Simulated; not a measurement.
# 1T-SbSeBr monolayer in a perpendicular field

Aim: how the 1T-SbSeBr monolayer screens a field along its normal, and what the field does to its bands. A positive field points along +c.

Method: plane-wave DFT, PBE-D3(BJ), built-in PAW (set soft_1); PAW set soft_1.

**1. The structure**

The cell holds 3 atoms: 1 Br, 1 Sb and 1 Se. Its edges and angles: a = 4.120 Å, b = 4.120 Å, c = 36.807 Å, α = 90.0°, β = 90.0°, γ = 120.0°. Vacuum lies along c.

Coordinates:

```cif
data_structure
_symmetry_space_group_name_H-M 'P 1'
_symmetry_Int_Tables_number 1
_cell_length_a 4.1200
_cell_length_b 4.1200
_cell_length_c 36.8069
_cell_angle_alpha 90.000
_cell_angle_beta 90.000
_cell_angle_gamma 120.000
_cell_volume 541.07
loop_
_atom_site_label
_atom_site_type_symbol
_atom_site_fract_x
_atom_site_fract_y
_atom_site_fract_z
_atom_site_occupancy
Br1 Br 0.66667 0.33333 0.46051 1
Sb2 Sb 0.00000 0.00000 0.50163 1
Se3 Se 0.33333 0.66667 0.53949 1
```

**2. Relaxation**

The starting cell is a guess, so the in-plane lattice and the atoms are relaxed first, with the slab cut off from its images along the normal.

input.yaml reads:

```yaml
crystal:
  lattice:
    - [4.12, 0.0, 0.0]
    - [-2.06, 3.5680246636, 0.0]
    - [0.0, 0.0, 36.8069006322]
  atoms:
    - { symbol: Br, position: [0.6666666667, 0.3333333333, 0.4605114723] }
    - { symbol: Sb, position: [0.0, 0.0, 0.5016276578] }
    - { symbol: Se, position: [0.3333333333, 0.6666666667, 0.5394885277] }
  periodic: [true, true, false]
kpoints:
  mp_grid: { grid: [12, 12, 1] }
hamiltonian:
  xc: pbe
  dispersion: d3bj
  pseudopotentials: { kind: paw, paw: { folder: soft_1 } }
scf:
  occupations: { method: fermi_dirac, width: 0.05 }
  convergence: { dr2_threshold: 1.0e-09 }
relax:
  f_tol: 0.004
  max_steps: 90
  cell: {}
output:
  write_potential: true
  write_density: true
  volumetric_format: npy
```

On the command line:

```bash
$ dft run input.yaml --threads 2 --pin off --max-ram 3072MiB --backend cpu --events-out ev --progress --plain --runs-dir out
```

Numbers of over 12 decimals in the logs are rounded to 6 here.

Log:

```text
Warning: relax.cell: scf.convergence.dr2_threshold = 1e-9 eV is looser than the 1.80084909444e-10 eV advised for a relaxation that steers and ends on the stress (1e-10 eV for each atom of the cell: 3, times the square of relax.cell.stress_2d_tol = 0.05 N/m over 12.9 Å (the atoms' height at the walk's start and 5 Å past either face), 3.874e-2 GPa, over a crystal's default 0.05). What an SCF threshold leaves in a stress goes as its square root, and in the free energy as the threshold itself, and one threshold admits the most on a small cell: [figures from the program's tests cut] Set scf.convergence.dr2_threshold to 1.80084909444e-10 eV or tighter. [rest of the remark cut]
Engine: dft, x86_64-unknown-linux-gnu
Pseudopotentials: kind: paw
Pseudopotential: Br, paw, valence charge 7, recommended cutoff 420 eV (normal), soft_1/Br.paw
Pseudopotential: Sb, paw, valence charge 15, recommended cutoff 420 eV (normal), soft_1/Sb.paw
Pseudopotential: Se, paw, valence charge 16, recommended cutoff 420 eV (normal), soft_1/Se.paw
Functional definition: PBE
  parameter kappa = 0.804
  parameter beta = 0.066725
  exchange = pbe_x(kappa = kappa, mu = beta*pi^2/3)
  correlation = pbe_c(beta = beta)
Crystal: 3 atoms, lattice volume = 541.071 Å³
Basis set: ecut = 420 eV, 10467 PW (Γ), exchange–correlation on 60×60×500 points (8 copies of the dense FFT grid, shifted against one another)
Bands: 23, of which v1, the nominal top of the filled ones, is band 19 counted from 1 (18 counted from 0)
Symmetry: 6 space group operations
Space group: P3m1 (ITA 156), of the structure as read, at distance tolerance 8.1e-5 Å
k-points: 19 of 144 (time reversal used)
Non-local potential: Br, projectors of the file, l = 0: 2, l = 1: 2, l = 2: 2
Non-local potential: Sb, projectors of the file, l = 0: 2, l = 1: 2, l = 2: 2, l = 3: 1
Non-local potential: Se, projectors of the file, l = 0: 2, l = 1: 2, l = 2: 3, l = 3: 1
PAW form: soft (Blöchl's): semilocal exchange-correlation on the pseudo side does not see the compensation charge
PAW one-centre angular grid: Br, 110 points (default); XC on 64 Gauss nodes
PAW one-centre angular grid: Sb, 590 points (default); XC on 64 Gauss nodes
PAW one-centre angular grid: Se, 590 points (default); XC on 64 Gauss nodes
Initial density: superposition of atomic densities (neutral atoms: chi_scale 0, normalization atom)
Initial wavefunctions: pseudopotential atomic-orbital guess
Functional: x = pbe(κ = 0.804, μ = 0.219515), c = pbe(β = 0.066725)
SCF iter   1: F=—  HF=-14738.851937 eV  |F-HF|=—  |Δ(HF+E_count)|=         —  Δρ=1.08e-2  dr2=1.55e0  ethr=3.10e-3  ⟨swp⟩=15.5  Hψ=3251  notcnv=0
preconditioner: auto → Resta (q_TF=auto, 1.752 Å⁻¹)  ε∞=1.5  [insulator: Δε(μ)=1.004 eV  Ē_g=9.809 eV  σ=0.050 eV  W_gap=1.00  n_scr=20 (ndim 8)  ℏωp=6.8 eV  f_vac=0.814  D(μ)=0.00/eV (n_scr^D=0)  ε∞_Penn≈1.5  vacuum switching on, ρ_ref=7.0e-3 e/Å³]
SCF iter   2: F=—  HF=-14738.776129 eV  |F-HF|=—  |Δ(HF+E_count)|=   7.58e-2  Δρ=7.90e-3  dr2=2.72e0  ethr=3.10e-3  ⟨swp⟩=4.3  Hψ=988  notcnv=0
SCF iter   3: F=—  HF=-14738.605709 eV  |F-HF|=—  |Δ(HF+E_count)|=   1.70e-1  Δρ=5.08e-3  dr2=9.80e-1  ethr=3.10e-3  ⟨swp⟩=4.7  Hψ=1155  notcnv=0
SCF iter   4: F=—  HF=-14738.520409 eV  |F-HF|=—  |Δ(HF+E_count)|=   8.53e-2  Δρ=2.67e-3  dr2=1.28e-1  ethr=2.58e-3  ⟨swp⟩=3.1  Hψ=686  notcnv=0  defer=1
SCF iter   5: F=—  HF=-14738.508423 eV  |F-HF|=—  |Δ(HF+E_count)|=   1.20e-2  Δρ=5.52e-4  dr2=1.13e-3  ethr=3.37e-4  ⟨swp⟩=4.1  Hψ=835  notcnv=0
SCF iter   6: F=—  HF=-14738.508697 eV  |F-HF|=—  |Δ(HF+E_count)|=   2.74e-4  Δρ=1.51e-4  dr2=1.00e-4  ethr=2.98e-6  ⟨swp⟩=3.7  Hψ=1001  notcnv=0
SCF iter   7: F=—  HF=-14738.508741 eV  |F-HF|=—  |Δ(HF+E_count)|=   4.41e-5  Δρ=3.37e-5  dr2=5.66e-6  ethr=2.64e-7  ⟨swp⟩=2.9  Hψ=680  notcnv=0
SCF iter   8: F=—  HF=-14738.508729 eV  |F-HF|=—  |Δ(HF+E_count)|=   1.27e-5  Δρ=6.74e-6  dr2=2.10e-7  ethr=1.49e-8  ⟨swp⟩=3.1  Hψ=745  notcnv=0
SCF iter   9: F=—  HF=-14738.508720 eV  |F-HF|=—  |Δ(HF+E_count)|=   8.76e-6  Δρ=1.74e-6  dr2=1.80e-8  ethr=5.53e-10  ⟨swp⟩=3.8  Hψ=999  notcnv=0
SCF iter  10: F=—  HF=-14738.508720 eV  |F-HF|=—  |Δ(HF+E_count)|=   2.16e-8  Δρ=3.98e-7  dr2=1.09e-9  ethr=4.74e-11  ⟨swp⟩=3.9  Hψ=964  notcnv=0
SCF iter  11: F=-14738.508720 eV  HF=-14738.508720 eV  |F-HF|=2.98e-10  |Δ(HF+E_count)|=   1.20e-9  Δρ=1.15e-7  dr2=1.55e-10  ethr=2.63e-12  ⟨swp⟩=11.2  Hψ=3037  notcnv=0
SCF 1 converged in 11 iterations: F = -14738.508720 eV  dr2 = 1.55e-10
  greatest PAW one-centre occupation: 1.000 electrons in one spin orbital (limit 2), on the Se atom at site 2 (counted from 0), in its partial waves of l = 2
relax step   1: F+E_penalty+E_count = -14738.50871982 eV  Δ(F+E_penalty+E_count) = +0.000e0 eV  max|allowed force component| = 1.701e0 eV/Å  Δτ_max = 0.0000 Å  P = +2.364 N/m  Ω = 541.071 Å³  fix = [c, alpha, beta]  reactions: c +0.000 N/m  (11 SCF iters, accepted)
Crystal: 3 atoms, lattice volume = 543.545 Å³
Basis set: ecut = 420 eV, 10515 PW (Γ), exchange–correlation on 60×60×500 points (8 copies of the dense FFT grid, shifted against one another)
Initial density: handed on by an earlier stage of this run
Initial wavefunctions: those handed on with the density
iter 1 solved again at ethr=6.82e-4 eV; its pass at ethr=3.10e-3 eV (dr2=2.59e-1 eV) is discarded
SCF iter   1: F=—  HF=-14738.846404 eV  |F-HF|=—  |Δ(HF+E_count)|=         —  Δρ=2.57e-3  dr2=2.75e-1  ethr=6.82e-4  ⟨swp⟩=1.9  Hψ=2689  notcnv=0
preconditioner: auto → Resta (q_TF=auto, 1.751 Å⁻¹)  ε∞=1.5  [insulator: Δε(μ)=1.008 eV  Ē_g=9.180 eV  σ=0.050 eV  W_gap=1.00  n_scr=20 (ndim 8)  ℏωp=6.8 eV  f_vac=0.808  D(μ)=0.00/eV (n_scr^D=0)  ε∞_Penn≈1.5  vacuum switching on, ρ_ref=6.1e-3 e/Å³]
SCF iter   2: F=—  HF=-14738.969342 eV  |F-HF|=—  |Δ(HF+E_count)|=   1.23e-1  Δρ=5.53e-3  dr2=1.77e0  ethr=6.82e-4  ⟨swp⟩=5.4  Hψ=1236  notcnv=0  recentre
SCF iter   3: F=—  HF=-14738.816910 eV  |F-HF|=—  |Δ(HF+E_count)|=   1.52e-1  Δρ=1.31e-3  dr2=3.24e-2  ethr=6.82e-4  ⟨swp⟩=5.1  Hψ=920  notcnv=0
SCF iter   4: F=—  HF=-14738.812781 eV  |F-HF|=—  |Δ(HF+E_count)|=   4.13e-3  Δρ=3.87e-4  dr2=5.73e-4  ethr=8.54e-5  ⟨swp⟩=3.1  Hψ=725  notcnv=0
SCF iter   5: F=—  HF=-14738.812818 eV  |F-HF|=—  |Δ(HF+E_count)|=   3.69e-5  Δρ=1.35e-4  dr2=7.66e-5  ethr=1.51e-6  ⟨swp⟩=3.6  Hψ=891  notcnv=0
SCF iter   6: F=—  HF=-14738.812837 eV  |F-HF|=—  |Δ(HF+E_count)|=   1.87e-5  Δρ=5.24e-5  dr2=1.59e-5  ethr=2.02e-7  ⟨swp⟩=2.9  Hψ=663  notcnv=0
SCF iter   7: F=—  HF=-14738.812836 eV  |F-HF|=—  |Δ(HF+E_count)|=   1.05e-6  Δρ=1.53e-5  dr2=1.96e-6  ethr=4.18e-8  ⟨swp⟩=3.2  Hψ=770  notcnv=0
[...]
SCF iter   5: F=—  HF=-14738.822784 eV  |F-HF|=—  |Δ(HF+E_count)|=   3.34e-5  Δρ=7.94e-5  dr2=4.71e-5  ethr=1.30e-6  ⟨swp⟩=3.1  Hψ=701  notcnv=0
SCF iter   6: F=—  HF=-14738.822775 eV  |F-HF|=—  |Δ(HF+E_count)|=   8.82e-6  Δρ=3.60e-5  dr2=4.09e-6  ethr=1.24e-7  ⟨swp⟩=2.9  Hψ=693  notcnv=0
SCF iter   7: F=—  HF=-14738.822775 eV  |F-HF|=—  |Δ(HF+E_count)|=   2.10e-7  Δρ=6.92e-6  dr2=1.77e-7  ethr=1.08e-8  ⟨swp⟩=3.2  Hψ=791  notcnv=0
SCF iter   8: F=—  HF=-14738.822767 eV  |F-HF|=—  |Δ(HF+E_count)|=   8.55e-6  Δρ=1.24e-6  dr2=8.92e-9  ethr=4.66e-10  ⟨swp⟩=3.1  Hψ=747  notcnv=0
SCF iter   9: F=-14738.822767 eV  HF=-14738.822767 eV  |F-HF|=7.75e-10  |Δ(HF+E_count)|=   1.86e-8  Δρ=3.62e-7  dr2=5.16e-10  ethr=2.63e-12  ⟨swp⟩=12.1  Hψ=3320  notcnv=0
SCF 3 converged in 9 iterations: F = -14738.822767 eV  dr2 = 5.16e-10
relax step   3: F+E_penalty+E_count = -14738.82276675 eV  Δ(F+E_penalty+E_count) = -9.936e-3 eV  max|allowed force component| = 2.765e-1 eV/Å  Δτ_max = 0.1174 Å  P = -1.644 N/m  Ω = 540.661 Å³  energy of the carried Pulay correction = +5.205e-6 eV  fix = [c, alpha, beta]  reactions: c -0.000 N/m  (9 SCF iters, accepted)
[...]
relax step   4: F+E_penalty+E_count = -14738.85152474 eV  Δ(F+E_penalty+E_count) = -2.876e-2 eV  max|allowed force component| = 7.552e-2 eV/Å  Δτ_max = 0.0271 Å  P = -0.774 N/m  Ω = 529.833 Å³  energy of the carried Pulay correction = +1.442e-4 eV  fix = [c, alpha, beta]  reactions: c -0.000 N/m  (9 SCF iters, accepted)
[...]
relax step   5: F+E_penalty+E_count = -14738.86124466 eV  Δ(F+E_penalty+E_count) = -9.720e-3 eV  max|allowed force component| = 5.757e-2 eV/Å  Δτ_max = 0.0125 Å  P = -0.040 N/m  Ω = 516.387 Å³  energy of the carried Pulay correction = +3.208e-4 eV  fix = [c, alpha, beta]  reactions: c -0.000 N/m  (8 SCF iters, accepted)
[...]
relax step   6: F+E_penalty+E_count = -14738.86199616 eV  Δ(F+E_penalty+E_count) = -7.515e-4 eV  max|allowed force component| = 9.736e-3 eV/Å  Δτ_max = 0.0128 Å  P = +0.015 N/m  Ω = 513.506 Å³  energy of the carried Pulay correction = +3.592e-4 eV  fix = [c, alpha, beta]  reactions: c +0.000 N/m  (8 SCF iters, accepted)
[...]
relax step   7: F+E_penalty+E_count = -14738.86200896 eV  Δ(F+E_penalty+E_count) = -1.279e-5 eV  max|allowed force component| = 6.498e-3 eV/Å  Δτ_max = 0.0025 Å  P = -0.012 N/m  Ω = 513.410 Å³  energy of the carried Pulay correction = +3.605e-4 eV  fix = [c, alpha, beta]  reactions: c -0.000 N/m  (7 SCF iters, accepted)
[...]
relax step   8: F+E_penalty+E_count = -14738.86201299 eV  Δ(F+E_penalty+E_count) = -4.035e-6 eV  max|allowed force component| = 4.028e-5 eV/Å  Δτ_max = 0.0007 Å  P = -0.000 N/m  Ω = 513.380 Å³  energy of the carried Pulay correction = +3.609e-4 eV  fix = [c, alpha, beta]  reactions: c -0.000 N/m  (7 SCF iters, accepted)
Basis set: ecut = 420 eV, 10083 PW (Γ), exchange–correlation on 54×54×500 points (8 copies of the dense FFT grid, shifted against one another)
Initial wavefunctions: pseudopotential atomic-orbital guess (no wavefunctions were taken with the density)
iter 1 solved again at ethr=1.51e-6 eV; its pass at ethr=3.10e-3 eV (dr2=5.74e-4 eV) is discarded
SCF iter   1: F=—  HF=-14738.861717 eV  |F-HF|=—  |Δ(HF+E_count)|=         —  Δρ=1.56e-5  dr2=3.66e-7  ethr=1.51e-6  ⟨swp⟩=5.8  Hψ=4979  notcnv=0
eigensolver tolerance schedule: the retry pair's looser diagonalisation over-reported the residual by 1568.75 of it (diagonalisation noise at 3.26 of the residual, at the tolerance the schedule requests for it); recorded, not acted on — ethr = c·dr2/N_el stays at c = 1.0e-1
SCF iter   2: F=—  HF=-14738.861698 eV  |F-HF|=—  |Δ(HF+E_count)|=   1.90e-5  Δρ=7.21e-6  dr2=2.29e-7  ethr=9.63e-10  ⟨swp⟩=3.9  Hψ=1133  notcnv=0
SCF iter   3: F=—  HF=-14738.861698 eV  |F-HF|=—  |Δ(HF+E_count)|=   1.93e-7  Δρ=6.06e-6  dr2=1.80e-6  ethr=6.03e-10  ⟨swp⟩=3.3  Hψ=777  notcnv=0  recentre
SCF iter   4: F=—  HF=-14738.861698 eV  |F-HF|=—  |Δ(HF+E_count)|=   1.37e-7  Δρ=2.26e-6  dr2=2.62e-8  ethr=6.03e-10  ⟨swp⟩=2.3  Hψ=560  notcnv=0
SCF iter   5: F=-14738.861698 eV  HF=-14738.861698 eV  |F-HF|=8.66e-10  |Δ(HF+E_count)|=   6.85e-9  Δρ=6.68e-7  dr2=9.70e-10  ethr=2.63e-12  ⟨swp⟩=15.8  Hψ=4234  notcnv=0
SCF 9 converged in 5 iterations: F = -14738.861698 eV  dr2 = 9.70e-10
relax step   9: F+E_penalty+E_count = -14738.86169800 eV  Δ(F+E_penalty+E_count) = +3.150e-4 eV  max|allowed force component| = 1.431e-4 eV/Å  Δτ_max = 0.0000 Å  P = -0.001 N/m  Ω = 513.380 Å³  fix = [c, alpha, beta]  reactions: c -0.000 N/m  stress off target by 1.31e-3 N/m on what of the cell is left free  SCF on the basis re-selected at this cell (its energy is not comparable with the rows above)  (5 SCF iters)
basis re-selected at this cell: Δ(F+E_penalty+E_count) = +3.150e-4 eV, ΔP = -0.001 N/m vs the last step (what re-selecting the basis moved, of the pressure what is left beyond the Pulay correction that the steps carried, after the strain that the cell walked since its last selection, with what the two solves' SCF thresholds leave and, on support functions, any second-order correction that the steps lacked; it is no measure of the basis error at this ecutwfc). The dense FFT grid was sized anew with the basis: this SCF ran on 27×27×250 points, the steps before it on 30×30×250, so part of this shift can come from that change (see relax.cell in the input reference). [rest of the remark cut]
SCF converged after 5 iterations
Free energy (F): -14738.861698 eV
Harris-Foulkes:  -14738.861698 eV  (|F-HF|=8.66e-10)
Internal energy: -14738.861698 eV  (E = F + TS)
E sigma→0 (E₀):  -14738.861698 eV
Entropy (-TS):   -0.000000 eV (-0.000 meV/atom)
Fermi energy:    -5.197812 eV
--- Per-component energies (eV) ---
  E_band       = -1083.001771
  E_kinetic    = 401.858034
  E_local      = -76365.780963  (includes V_loc(G=0)·N_el)
  E_nonlocal   = 84.637722
  E_hartree    = 37814.340989
  E_xc         = -380.959101
  E_vxc        = -289.741352  (∫ρ·V_xc dr)
  E_paw        = -8982.835619  (= ΣΔE_a)
  E_vpaw       = -542.656787  (= ΣTr[D̂ρ^β])
  E_aug_tail   = -0.000230  (compensation charges beyond the density's cutoff)
  E_ewald      = 32690.598251
  E_disp       = -0.720781  (pairwise vdW)
  E_smearing   = -0.000000  (= −TS)
  E_closure    = -0.000000  (closes the sum)
  Σ components = -14738.861698   (vs F -14738.861698, Δ=0.00e0)
--- Forces (eV/Å), atoms counted from 1 ---
  atom   1  Br    -0.00000000     0.00000000     0.00002427
  atom   2  Sb    -0.00000000     0.00000000    -0.00014446
  atom   3  Se     0.00000000    -0.00000000     0.00011600
  max |Σ_I F_I| component: 4.19e-6 eV/Å
--- 2D stress c σ (N/m, compression-positive) ---
       -0.001311       0.000000      -0.000000
       -0.000000      -0.001311      -0.000000
       -0.000000      -0.000000      -0.000000
  P = ½ c Tr σ = -0.0013 N/m
--- Band table (eV; the first three rows and the last of 19) ---
  k-point 0: bands = [... 15 lower, -7.5611, -7.0695, -7.0695, -6.3613, -4.6251, -3.5000, -3.5000, -0.6951]
  k-point 1: bands = [... 15 lower, -7.6972, -7.3873, -7.0667, -6.0807, -4.3021, -3.5379, -3.3864, -0.5983]
  k-point 2: bands = [... 15 lower, -7.9949, -7.6986, -7.1049, -5.9287, -4.0240, -3.1536, -3.1211, -0.3862]
  k-point 18: bands = [... 15 lower, -9.6321, -7.8629, -7.6387, -6.3668, -3.0390, -2.5751, -1.9376, 1.4617]
  the weakly bound empty levels are not read free of the cell's end (no_gap_told)
--- Relaxed structure (8 steps of the walk, 8 accepted, 1 SCFs on fresh bases) ---
  F+E_penalty+E_count = -14738.86169800 eV   max|allowed force component| = 1.431e-4 eV/Å   (the final SCF, on the basis selected at the relaxed cell)
  cell:  # Å, volume = 513.3805 Å³
    - [4.013190, 0.0, 0]
    - [-2.006595, 3.475525, 0]
    - [0, 0, 36.8069006322]
  atoms:
    - { symbol: Br, position: [0.666667, 0.333333, 0.452024] }
    - { symbol: Sb, position: [2.7414324411247436e-18, 0, 0.503701] }
    - { symbol: Se, position: [0.333333, 0.666667, 0.545903] }
```

The job ended after 93 s (2 threads of Intel Xeon Platinum 8375C at 2.90GHz (Ice Lake), shared host; peak memory 0.96 GiB; 3 min of CPU time).

Relaxation path:

| step | energy less that of the first step (eV) | largest force component (eV/Å) | volume (Å³) |
| --- | --- | --- | --- |
| 1 | 0.0000 | 1.7005 | 541.07 |
| 2 | -0.3041 | 0.3678 | 543.54 |
| 3 | -0.3140 | 0.2765 | 540.66 |
| 4 | -0.3428 | 0.0755 | 529.83 |
| 5 | -0.3525 | 0.0576 | 516.39 |
| 6 | -0.3533 | 0.0097 | 513.51 |
| 7 | -0.3533 | 0.0065 | 513.41 |
| 8 | -0.3533 | 0.0000 | 513.38 |
| 9* | -0.3530 | 0.0001 | 513.38 |

Relaxation steps marked * repeat the geometry before them on a plane-wave basis chosen anew for their cell, so energy and pressure can jump there.

Forces are held to the 6 operations that the run works with; a distortion that breaks them can't arise in this run.

| cell as run | before | after | change |
| --- | --- | --- | --- |
| a (Å) | 4.120 | 4.013 | -2.6 % |
| b (Å) | 4.120 | 4.013 | -2.6 % |

The atoms that moved most (Å, along periodic axes as changes of fractional coordinates times the final cell, across vacuum about the mean position):

| atom | dx | dy | dz | length |
| --- | --- | --- | --- | --- |
| Br1 | 0.000 | 0.000 | -0.312 | 0.312 |
| Se3 | 0.000 | 0.000 | 0.236 | 0.236 |
| Sb2 | 0.000 | 0.000 | 0.076 | 0.076 |

The relaxed structure:

```cif
data_structure
_symmetry_space_group_name_H-M 'P 1'
_symmetry_Int_Tables_number 1
_cell_length_a 4.0132
_cell_length_b 4.0132
_cell_length_c 36.8069
_cell_angle_alpha 90.000
_cell_angle_beta 90.000
_cell_angle_gamma 120.000
_cell_volume 513.38
loop_
_atom_site_label
_atom_site_type_symbol
_atom_site_fract_x
_atom_site_fract_y
_atom_site_fract_z
_atom_site_occupancy
Br1 Br 0.66667 0.33333 0.45202 1
Sb2 Sb 0.00000 0.00000 0.50370 1
Se3 Se 0.33333 0.66667 0.54590 1
```

The lattice constant a goes from 4.120 to 4.013 Å.

[end of part 1 of 2]

[Logs are printed without paths, hosts, clocks, repeated set-up lines and the standing remarks that a program may print on its own settings, such as how far it seeks lower states.]

[Hosts, paths, dates, database ids (printed as entryN), source tags and the programs' standing remarks are cut or masked in the printed files.]

[Maps of the electrostatic potential energy from the program leave out the sawtooth potential of an applied field or a dipole correction, so their vacuum need not be flat; planar profiles and work functions include it.]
